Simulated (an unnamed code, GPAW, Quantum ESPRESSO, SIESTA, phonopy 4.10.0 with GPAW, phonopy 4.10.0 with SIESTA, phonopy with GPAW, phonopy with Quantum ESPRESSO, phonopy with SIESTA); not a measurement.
# RbH3Pb (Pm-3m): modes at Γ in several programs, part 2 of 2

Is this structure of RbH3Pb (Pm-3m) stable at the zone centre, and do the programs agree?

Quantum ESPRESSO 7.5; DFT PBE, plane waves, GBRV ultrasoft pseudopotentials (first level; the others are named where they enter).

So far. Step 5 (Force constants by phonopy, Quantum ESPRESSO PBE (own …): The lowest optical mode at Γ is imaginary, 944i cm⁻¹. Step 6 (Forces on displaced atoms, GPAW PBE): The largest force components lie between 0.0089 and 0.025 eV/Å.

The structure was built from a prototype and need not be the compound's stable phase.

## Step 7: From forces to phonons, GPAW PBE

Level of this step: DFT PBE, scalar-relativistic, plane waves, GPAW PAW setups (phonopy 4.10.0 with GPAW).

phonons.py reads:

```python
import numpy as np
import phonopy

ph = phonopy.load('phonopy_disp.yaml', produce_fc=False, is_nac=False)
f = np.load('forces.npy')
ph.forces = f - f.mean(axis=1, keepdims=True)
ph.produce_force_constants()
ph.symmetrize_force_constants()
ph.run_qpoints([[0, 0, 0]])
print('THz', np.round(ph.qpoints.frequencies[0], 3))
ph.set_irreps([0, 0, 0], degeneracy_tolerance=0.05)
ph.show_irreps()
```

On the command line:

```console
$ python phonons.py
```

The log of the run:

```text
THz [-29.576 -29.576 -29.576  -0.     -0.     -0.      1.605   1.605   1.605
   9.496   9.496   9.496  11.52   11.52   11.52 ]

-------------------------------
  Irreducible representations
-------------------------------
q-point: [0. 0. 0.]
Point group: m-3m
Point group at q-point: m-3m

Original rotation matrices:

     1         2         3         4         5         6
 --------  --------  --------  --------  --------  --------
  1  0  0  -1  0  0   0 -1  0   0  1  0  -1  0  0   1  0  0
  0  1  0   0 -1  0   1  0  0  -1  0  0   0 -1  0   0  1  0
  0  0  1   0  0 -1   0  0  1   0  0 -1   0  0  1   0  0 -1

     7         8         9        10        11        12
 --------  --------  --------  --------  --------  --------
  0  1  0   0 -1  0   1  0  0  -1  0  0   0 -1  0   0  1  0
 -1  0  0   1  0  0   0 -1  0   0  1  0  -1  0  0   1  0  0
  0  0  1   0  0 -1   0  0 -1   0  0  1   0  0 -1   0  0  1

    13        14        15        16        17        18
 --------  --------  --------  --------  --------  --------
 -1  0  0   1  0  0   0  1  0   0 -1  0   0  0  1   0  0 -1
  0  1  0   0 -1  0   1  0  0  -1  0  0   1  0  0  -1  0  0
  0  0 -1   0  0  1   0  0 -1   0  0  1   0  1  0   0 -1  0

    19        20        21        22        23        24
 --------  --------  --------  --------  --------  --------
  0  0  1   0  0 -1   0  0  1   0  0 -1   0  0  1   0  0 -1
  0 -1  0   0  1  0  -1  0  0   1  0  0   0  1  0   0 -1  0
  1  0  0  -1  0  0   0 -1  0   0  1  0  -1  0  0   1  0  0

    25        26        27        28        29        30
 --------  --------  --------  --------  --------  --------
  0  0 -1   0  0  1   0  0 -1   0  0  1   0  0 -1   0  0  1
  1  0  0  -1  0  0   0 -1  0   0  1  0  -1  0  0   1  0  0
  0 -1  0   0  1  0  -1  0  0   1  0  0   0  1  0   0 -1  0

    31        32        33        34        35        36
 --------  --------  --------  --------  --------  --------
  0  0 -1   0  0  1   0  1  0   0 -1  0   1  0  0  -1  0  0
[...]
37        38        39        40        41        42
 --------  --------  --------  --------  --------  --------
[...]
43        44        45        46        47        48
 --------  --------  --------  --------  --------  --------
[...]
Transformation matrix:

 1.000  0.000  0.000
 0.000  1.000  0.000
 0.000  0.000  1.000

Rotation matrices after transformation matrix:

     E         i        C4        S4       C4^2       sgh
 --------  --------  --------  --------  --------  --------
[...]
C4        S4       C4^2       sgh       C2        sgd
 --------  --------  --------  --------  --------  --------
[...]
C4^2       sgh       C2        sgd       C3        S6
 --------  --------  --------  --------  --------  --------
[...]
C2        sgd       C3        S6        C4        S4
 --------  --------  --------  --------  --------  --------
[...]
C3        S6        C2        sgd       C3        S6
 --------  --------  --------  --------  --------  --------
[...]
C4        S4        C3        S6        C4        S4
 --------  --------  --------  --------  --------  --------
[...]
0  1  0   0 -1  0   0  0  1   0  0 -1   0  0  1   0  0 -1
  1  0  0  -1  0  0   1  0  0  -1  0  0   0 -1  0   0  1  0

    C3        S6        C2        sgd       C3        S6
 --------  --------  --------  --------  --------  --------
  0 -1  0   0  1  0  -1  0  0   1  0  0   0 -1  0   0  1  0
  0  0  1   0  0 -1   0  0  1   0  0 -1   0  0 -1   0  0  1
 -1  0  0   1  0  0   0  1  0   0 -1  0   1  0  0  -1  0  0

    C2        sgd       C3        S6        C4        S4
 --------  --------  --------  --------  --------  --------
 -1  0  0   1  0  0   0  1  0   0 -1  0   1  0  0  -1  0  0
  0  0 -1   0  0  1   0  0 -1   0  0  1   0  0 -1   0  0  1
  0 -1  0   0  1  0  -1  0  0   1  0  0   0  1  0   0 -1  0

Character table:

  1 ( -29.576): T1u
    ( 3,   0.0) ( 3, 180.0) ( 1,   0.0) ( 1, 180.0) ( 1, 180.0) ( 1,   0.0)
    ( 1,   0.0) ( 1, 180.0) ( 1, 180.0) ( 1,   0.0) ( 1, 180.0) ( 1,   0.0)
    ( 1, 180.0) ( 1,   0.0) ( 1, 180.0) ( 1,   0.0) ( 0,   0.0) ( 0,   0.0)
    ( 1, 180.0) ( 1,   0.0) ( 0,   0.0) ( 0,   0.0) ( 1,   0.0) ( 1, 180.0)
    ( 0,   0.0) ( 0,   0.0) ( 1, 180.0) ( 1,   0.0) ( 0,   0.0) ( 0,   0.0)
    ( 1,   0.0) ( 1, 180.0) ( 0,   0.0) ( 0,   0.0) ( 1,   0.0) ( 1, 180.0)
    ( 0,   0.0) ( 0,   0.0) ( 1, 180.0) ( 1,   0.0) ( 0,   0.0) ( 0,   0.0)
    ( 1, 180.0) ( 1,   0.0) ( 0,   0.0) ( 0,   0.0) ( 1,   0.0) ( 1, 180.0)

  4 (  -0.000): T1u
    ( 3,   0.0) ( 3, 180.0) ( 1,   0.0) ( 1, 180.0) ( 1, 180.0) ( 1,   0.0)
    ( 1,   0.0) ( 1, 180.0) ( 1, 180.0) ( 1,   0.0) ( 1, 180.0) ( 1,   0.0)
    ( 1, 180.0) ( 1,   0.0) ( 1, 180.0) ( 1,   0.0) ( 0,   0.0) ( 0,   0.0)
    ( 1, 180.0) ( 1,   0.0) ( 0,   0.0) ( 0,   0.0) ( 1,   0.0) ( 1, 180.0)
    ( 0,   0.0) ( 0,   0.0) ( 1, 180.0) ( 1,   0.0) ( 0,   0.0) ( 0,   0.0)
    ( 1,   0.0) ( 1, 180.0) ( 0,   0.0) ( 0,   0.0) ( 1,   0.0) ( 1, 180.0)
    ( 0,   0.0) ( 0,   0.0) ( 1, 180.0) ( 1,   0.0) ( 0,   0.0) ( 0,   0.0)
    ( 1, 180.0) ( 1,   0.0) ( 0,   0.0) ( 0,   0.0) ( 1,   0.0) ( 1, 180.0)

  7 (   1.605): T1u
[...]
10 (   9.496): T2u
[...]
13 (  11.520): T1u
    ( 3,   0.0) ( 3, 180.0) ( 1,   0.0) ( 1, 180.0) ( 1, 180.0) ( 1,   0.0)
    ( 1,   0.0) ( 1, 180.0) ( 1, 180.0) ( 1,   0.0) ( 1, 180.0) ( 1,   0.0)
    ( 1, 180.0) ( 1,   0.0) ( 1, 180.0) ( 1,   0.0) ( 0,   0.0) ( 0,   0.0)
    ( 1, 180.0) ( 1,   0.0) ( 0,   0.0) ( 0,   0.0) ( 1,   0.0) ( 1, 180.0)
    ( 0,   0.0) ( 0,   0.0) ( 1, 180.0) ( 1,   0.0) ( 0,   0.0) ( 0,   0.0)
    ( 1,   0.0) ( 1, 180.0) ( 0,   0.0) ( 0,   0.0) ( 1,   0.0) ( 1, 180.0)
    ( 0,   0.0) ( 0,   0.0) ( 1, 180.0) ( 1,   0.0) ( 0,   0.0) ( 0,   0.0)
    ( 1, 180.0) ( 1,   0.0) ( 0,   0.0) ( 0,   0.0) ( 1,   0.0) ( 1, 180.0)
```

Worked out from the results:

| Quantity | Value |
| --- | --- |
| highest optical zone-centre mode (no LO-TO term) | 384.3 cm⁻¹ |
| lowest optical zone-centre mode | -986.5 cm⁻¹ |

No LO-TO term; unit eigenvectors of the mass-weighted matrix. Modes at Γ, with each element's share of the kinetic energy (negative means imaginary):

```
mode  frequency (cm⁻¹)  symmetry  Rb %  Pb %  H %
   1            -986.5       T1u     0     0  100
   2            -986.5       T1u     0     0  100
   3            -986.5       T1u     0     0  100
   4               0.0       T1u    29    70    1
   5               0.0       T1u    29    70    1
   6               0.0       T1u    29    70    1
   7              53.5       T1u    71    28    1
   8              53.5       T1u    71    28    1
   9              53.5       T1u    71    28    1
  10             316.8       T2u     0     0  100
  11             316.8       T2u     0     0  100
  12             316.8       T2u     0     0  100
  13             384.3       T1u     0     1   99
  14             384.3       T1u     0     1   99
  15             384.3       T1u     0     1   99
```

The highest optical mode goes from 390 cm⁻¹ in the first level to 384 cm⁻¹ in the same cell.

## Step 8: Side by side: Quantum ESPRESSO PBE GBRV ultrasoft 40 (own cell) and GPAW PBE 650

Both runs label their modes, so like is set beside like.

Worked out from the results:

```
root-mean-square difference : 21.63 cm⁻¹
largest difference          : 42.61 cm⁻¹
```

Optical modes, paired by symmetry label. Frequencies side by side, by row:

```
q (reciprocal lattice)  mode  Quantum ESPRESSO PBE GBRV ultrasoft 40 (own cell) (cm⁻¹)  GPAW PBE 650 (cm⁻¹)
                 0 0 0     1                                                    -943.9               -986.5
                 0 0 0     2                                                    -943.9               -986.5
                 0 0 0     3                                                    -943.9               -986.5
                 0 0 0     7                                                     53.29                53.52
                 0 0 0     8                                                     53.29                53.52
                 0 0 0     9                                                     53.29                53.52
                 0 0 0    10                                                     321.2                316.8
                 0 0 0    11                                                     321.2                316.8
                 0 0 0    12                                                     321.2                316.8
                 0 0 0    13                                                     390.3                384.3
                 0 0 0    14                                                     390.3                384.3
                 0 0 0    15                                                     390.3                384.3
```

The largest difference on the solved modes is 42.6 cm⁻¹, 4.5 % of the first level's largest frequency in size, on a mode that goes from 944i to 987i cm⁻¹.

## Step 9: All levels side by side

Results are set side by side.

Optical modes at the zone centre, no LO-TO term. Levels:

```
                                            level  volume (Å³/atom)  highest (cm⁻¹)  median (cm⁻¹)  lowest optical (cm⁻¹)  imaginary modes
Quantum ESPRESSO PBE GBRV ultrasoft 40 (own cell)             19.86           390.3          187.2                 -943.9                3
                                     GPAW PBE 650             19.86           384.3          185.1                 -986.5                3
```

The highest mode spans 384.3 to 390.3 cm⁻¹ over the rows.

## Step 10: Results

| Quantity | Value |
| --- | --- |
| space group after relaxation | Pm-3m |
| highest and lowest optical mode, Quantum ESPRESSO PBE GBRV ultrasoft 40 (own cell) | 390 and -944 cm⁻¹ |
| highest and lowest optical mode, GPAW PBE 650 | 384 and -986 cm⁻¹ |
| highest optical zone-centre mode (no LO-TO term) (first level) | 390.3 cm⁻¹ |

**Reading.** With Quantum ESPRESSO PBE the optical modes of RbH3Pb at the zone centre run from 944i to 390 cm⁻¹, so the structure is a saddle point at this level. Without the LO-TO term the highest polar mode is the transverse one. In the first level's cell, GPAW PBE 650 misses Quantum ESPRESSO PBE GBRV ultrasoft 40 by 2.3 % of its largest frequency in size (root mean square). Imaginary modes count as negative numbers here; near zero a small change of the force constants moves a frequency far, so these shares overstate differences in soft modes and another measure could rank the levels otherwise. Run on this crystal but set aside and not shown: SIESTA PBE DZP (a faulty published potential; it missed the first level by 4.0 % in the root mean square). Every level has imaginary modes at the zone centre, so this structure is a saddle point. No LO-TO term was added to the displaced-cell results, so polar modes near Γ lack their splitting. Left out of this account: PBE with numerical atomic orbitals (DZP), PseudoDojo NC converted to PSML, since a potential file or the pair correction is known to be faulty here. What is said of the levels holds for those shown. These are harmonic frequencies at zero temperature: anharmonic shifts and linewidths and thermal expansion are left out. Spin-orbit coupling is left out, which can matter for the heavy elements here. The structure is a hypothetical one, built on a prototype.

Measured cost of this study's runs, whether or not they are used above (PBE, RbH3Pb, 5 atoms), on shared hosts:

| program | run | k-mesh | cutoff | basis | supercell | hardware | wall time |
| --- | --- | --- | --- | --- | --- | --- | --- |
| unnamed code | SCF | 4×4×4 | 420 eV | – | – | 4 threads of Arm Neoverse V1 | 0.67 s |

[Host names and launcher messages were left out of these logs when they were recorded.]

[Logs are printed without paths, hosts, clocks, repeated set-up lines and the standing remarks that a program may print on its own settings, such as how far it seeks lower states.]

[Hosts, paths, dates, database ids (printed as entryN), source tags and the programs' standing remarks are cut or masked in the printed files.]
